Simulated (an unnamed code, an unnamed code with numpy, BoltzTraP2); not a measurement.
# Strain and the band edges of NaTlCl2 (invented, CuAu-ordered zincblende type), part 2 of 2

Wanted: volume and shear deformation potentials of NaTlCl2 (invented, CuAu-ordered zincblende type), with elastic constants from the same runs. The cell was relaxed beforehand at this level; its volume lies 10.2 % under that of the starting entry.

unnamed code; DFT LDA, scalar-relativistic, plane waves, PAW.

So far. Step 5 (Strained cell: uniform, -0.5 %): The pressure is 0.30 GPa.

## (9) Strained cell: along z, -0.5 %

The opposite sign, so that central differences cancel the even orders.

The cell differs from the one that the last finished run ended in (c 6.783 → 6.715 Å).

input.yaml reads:

```yaml
crystal:
  lattice:
    - [4.4367331918, 0.0, 0.0]
    - [0.0, 4.4367331918, 0.0]
    - [0.0, 0.0, 6.715086003]
  atoms:
    - { symbol: Na, position: [0.0, 0.0, 0.0] }
    - { symbol: Tl, position: [0.5, 0.5, 0.5] }
    - { symbol: Cl, position: [0.0, 0.5, 0.2089353887] }
    - { symbol: Cl, position: [0.5, 0.0, 0.7910646113] }
kpoints:
  mp_grid: { grid: [4, 4, 4] }
hamiltonian:
  xc: lda
scf:
  occupations: { method: gaussian, width: 0.01 }
  n_extra_bands: 8
output:
  forces: true
  stress: true
  eigenvalues: true
  eigenstates:
    kpoints:
      - [0.0, 0.0, 0.5]
      - [0.5, 0.5, 0.0]
      - [0.0, 0.5, 0.5]
      - [0.5, 0.0, 0.5]
      - [0.5, 0.5, 0.5]
  write_potential: true
  volumetric_format: npy
relax:
  adjacent_minimum: "off"
  f_tol: 0.002
  max_steps: 30
```

Launch:

```sh
> dft run input.yaml --threads 2 --pin off --max-ram 5120MiB --backend cpu --events-out ev --progress --plain --runs-dir out
```

Numbers of over 12 decimals in the logs are rounded to 6 here.

The log of the run:

```text
[...]
Crystal: 4 atoms, lattice volume = 132.184 Å³
Basis set: ecut = 420 eV, 2607 PW (Γ)
Bands: 26, of which v1, the nominal top of the filled ones, is band 18 counted from 1 (17 counted from 0)
Symmetry: 8 space group operations
[...]
k-points: 18 of 64 (time reversal used)
[...]
k-point 17: bands = [... 14 lower, -0.7102, -0.7102, -0.5788, 1.5284, 5.3470, 5.3470, 7.9611, 8.1903, ... 4 higher]
--- Relaxed structure (2 steps of the walk, 2 accepted, 0 SCFs on fresh bases) ---
  F+E_penalty+E_count = -14706.12071227 eV   max|allowed force component| = 1.502e-3 eV/Å
  atoms:
    - { symbol: Na, position: [0, 0.0, 0] }
    - { symbol: Tl, position: [0.5, 0.5, 0.500000] }
    - { symbol: Cl, position: [0, 0.5, 0.208492] }
    - { symbol: Cl, position: [0.5, 0.0, 0.791508] }
[key lines of the parts left out:]
SCF converged after 4 iterations
Free energy (F): -14706.120712 eV
Fermi energy:    3.029098 eV
P = ⅓ Tr σ = 0.1084 GPa (1.084 kbar)
```

Wall time 6.6 s (2 threads of Arm Neoverse V1, shared host); peak memory 0.35 GiB; 13 s of CPU time.

From the run's Fermi level; bands 1 to 18 are filled. Levels at the listed points:

```csv
k1,k2,k3,band 16 (eV),band 17 (eV),band 18 (eV),band 19 (eV),band 20 (eV),band 21 (eV)
0,0,0.5,-3.282,-3.282,-1.894,1.501,4.145,4.145
0.5,0.5,0,-3.674,-3.531,-1.925,1.708,1.708,4.982
0,0.5,0.5,-3.289,-3.218,-2.257,1.81,3.519,4.175
0.5,0,0.5,-3.289,-3.218,-2.257,1.81,3.519,4.175
0.5,0.5,0.5,-3.739,-3.608,-1.501,2.318,2.318,4.932
```

## (10) Deformation potentials

Levels of different cells share no zero. Differences between bands need none; single edges are taken against the potential at the nuclei and a deep semicore band.

This step: DFT LDA, scalar-relativistic, plane waves, PAW (unnamed code with numpy post-processing).

Numbers from this step:

```
modulus for uniform scaling (Voigt)     : 19.3 GPa
conduction volume potential             : 0.985 eV, from the deepest semicore band
valence volume potential                : -0.194 eV, from the deepest semicore band
longitudinal constants                  : 20, 20, 24.1 GPa, along x, y and z of the run's Cartesian frame, ions relaxed
effective acoustic potentials           : 0.92, 1.62 eV, electrons and holes, as the scattering model takes them: the volume part, with a shear part where a uniaxial potential or b and d were obtained; below cubic symmetry the r.m.s. over the strain directions that were run, each counted once
bulk modulus                            : 15.7 GPa
volume deformation potential of the gap : 1.179 eV, dE_gap/dlnV
pressure coefficient of the gap         : 145.4 meV/GPa
```

Central differences at +-0.005; hydro per unit volume strain; mean over a degenerate set; potential at the nuclei: smooth potential under a Gaussian of 0.2 Å, mean over atoms; neither reference gives absolute potentials. Deformation, by row:

```csv
strain,band,point,kx (Å⁻¹),ky (Å⁻¹),kz (Å⁻¹),"dE/d(strain), from the electrostatic potential at the nuclei (eV)",the same from the deepest semicore band (eV),lowest branch less the mean (eV),highest branch less the mean (eV)
hydro,conduction,Z,0,0,-0.466,-0.67,0.985,-,-
hydro,conduction,M,-0.708,-0.708,0,0.55,2.205,0,0
hydro,conduction,R,0,-0.708,-0.466,-0.047,1.608,-,-
hydro,valence,A,-0.708,-0.708,-0.466,-1.849,-0.194,-,-
xx,conduction,Z,0,0,-0.466,-0.802,0.935,-,-
xx,conduction,M,-0.708,-0.708,0,0.782,2.519,-2.915,2.915
xx,conduction,R,0,-0.708,-0.466,0.411,2.148,-,-
xx,conduction,R,-0.708,0,-0.466,2.368,4.106,-,-
xx,valence,A,-0.708,-0.708,-0.466,-1.133,0.604,-,-
zz,conduction,Z,0,0,-0.466,-0.42,0.899,-,-
zz,conduction,M,-0.708,-0.708,0,-0.112,1.208,0,0
zz,conduction,R,0,-0.708,-0.466,-3.215,-1.896,-,-
zz,valence,A,-0.708,-0.708,-0.466,-3.534,-2.215,-,-
```

One per cent more volume, by uniform scaling, moves the gap of 3.02 eV by +12 meV.

## (11) Outcome

```json
{"modulus for uniform scaling (Voigt)": "19.3 GPa", "conduction volume potential": "0.985 eV, from the deepest semicore band", "valence volume potential": "-0.194 eV, from the deepest semicore band", "longitudinal constants": "20, 20, 24.1 GPa, along x, y and z of the run's Cartesian frame, ions relaxed", "effective acoustic potentials": "0.92, 1.62 eV, electrons and holes, as the scattering model takes them: the volume part, with a shear part where a uniaxial potential or b and d were obtained; below cubic symmetry the r.m.s. over the strain directions that were run, each counted once", "bulk modulus": "15.7 GPa", "volume deformation potential of the gap": "1.179 eV, dE_gap/dlnV", "pressure coefficient of the gap": "145.4 meV/GPa"}
```

In words: The gap changes by 1.18 eV per unit of uniform volume strain, and by 145 meV per GPa of hydrostatic pressure. Uniform shrinking of the cell narrows the gap. Pressure strains the axes unevenly, the soft one most, so the pressure coefficient follows from the strain along each axis and is not the volume potential over the bulk modulus. Differences between bands need no reference. Shifts of a single edge depend on the reference, and neither one used here is absolute. Spin–orbit coupling is left out, which can shift and split bands of the heavier elements. The structure was built on a prototype and is not known to exist; its stability against other structures was not tested. Below cubic symmetry pressure strains the axes unequally, so the pressure coefficient is built from the potentials along the axes and differs from −a/B.

[Launcher and loader lines and one remark on files are left out of these logs.]

[Logs are printed without paths, hosts, clocks, repeated set-up lines and the standing remarks that a program may print on its own settings, such as how far it seeks lower states.]

[Hosts, paths, dates, database ids (printed as entryN), source tags and the programs' standing remarks are cut or masked in the printed files.]
